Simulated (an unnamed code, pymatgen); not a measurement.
# What does ScMo look like in a diffractometer?

```cif
data_sample
_cell_length_a 4.54226
_cell_length_b 2.81286
_cell_length_c 5.65392
_cell_angle_alpha 90.0000
_cell_angle_beta 90.0000
_cell_angle_gamma 90.0000
_space_group_name_H-M_alt 'Pmma'
_space_group_IT_number 51
loop_
_space_group_symop_operation_xyz
  'x,y,z'
  '-x,-y,-z'
  '-x+1/2,-y,z'
  'x+1/2,y,-z'
  'x+1/2,-y,-z'
  '-x+1/2,y,z'
  '-x,y,-z'
  'x,-y,z'
loop_
_atom_site_label
_atom_site_type_symbol
_atom_site_fract_x
_atom_site_fract_y
_atom_site_fract_z
_atom_site_occupancy
  Mo1 Mo 0.250000 0.000000 0.87965 1
  Sc1 Sc 0.250000 0.500000 0.34752 1
```

The structure is made up (other elements in a known structure type) and was relaxed with DFT (PBEsol) in that symmetry; it need not be stable.

Q: Which lines appear with neutrons of λ = 1 Å between 2° and 45°, and how strong are they (lines of intensity 0.1 or more; isotropic B of 1.36 Å² (Mo) and 1.54 Å² (Sc))?

```
2θ (°)   d (Å)      I  hkl
10.147  5.6539    4.0  001
16.235  3.5411   19.1  101
20.375  2.8270    2.8  002
20.478  2.8129    6.1  010
22.903  2.5184   44.8  011
24.048  2.4001   94.1  102
25.436  2.2711   45.0  200
26.242  2.2025  100.0  111
27.449  2.1075    0.9  201
29.045  1.9940    3.8  012
30.770  1.8846    4.5  003
31.788  1.8258    6.8  112
32.807  1.7705    2.0  202
32.874  1.7670    4.2  210
33.385  1.7407    0.5  103
34.490  1.6866   35.8  211
37.247  1.5657   27.1  013
38.985  1.4984    3.8  212
39.484  1.4802   12.9  113
39.981  1.4626    2.5  301
40.333  1.4503    4.7  203
41.432  1.4135   10.5  004
41.649  1.4064   14.3  020
42.981  1.3648    0.3  021
43.489  1.3496    3.5  104
44.001  1.3347   23.1  302
44.980  1.3071    3.6  121
```

The strongest lines are 111 at 26.24°, 102 at 24.05° and 200 at 25.44°. These are simulated lines (pymatgen; kinematic powder neutron diffraction, constant wavelength, bound coherent scattering lengths of natural elements, Lorentz factor 1/(sin² θ cos θ), nuclear scattering alone).

Intensity goes as |F|² × multiplicity × Lorentz factor, with F = Σ b exp(−B s²) × Σ exp 2πi(hx + ky + lz) over the elements, s = sin θ/λ (b in fm):

| hkl | s (Å⁻¹) | Mo: b·T × phase sum | Sc: b·T × phase sum | abs F | m | L | I |
| --- | --- | --- | --- | --- | --- | --- | --- |
| 111 | 0.227 | 6.26 × (1.37) | 11.35 × (1.64) | 27.2 | 8 | 19.9 | 100.0 |
| 003 | 0.265 | 6.10 × (-1.29) | 11.03 × (1.93) | 13.4 | 2 | 14.7 | 4.5 |
| 200 | 0.220 | 6.29 × (-2.00) | 11.41 × (-2.00) | 35.4 | 2 | 21.2 | 45.0 |

For 111, |F| is 77 % of what all atoms in phase would give; for 003 it is 39 %.

Measured cost of the runs behind these results (ScMo), all on 4 threads of Arm Neoverse V2, shared host:

| program | run | level | atoms | k-mesh | cutoff | wall time |
| --- | --- | --- | --- | --- | --- | --- |
| pymatgen | neutron powder pattern | – | – | – | – | 1 s |
| unnamed code | cell relaxation | PBEsol | 4 | 6×9×5 | 420 eV | 16 s |

[Logs are printed without paths, hosts, clocks, repeated set-up lines and the standing remarks that a program may print on its own settings, such as how far it seeks lower states.]

[A formula made up here can match a known compound.]
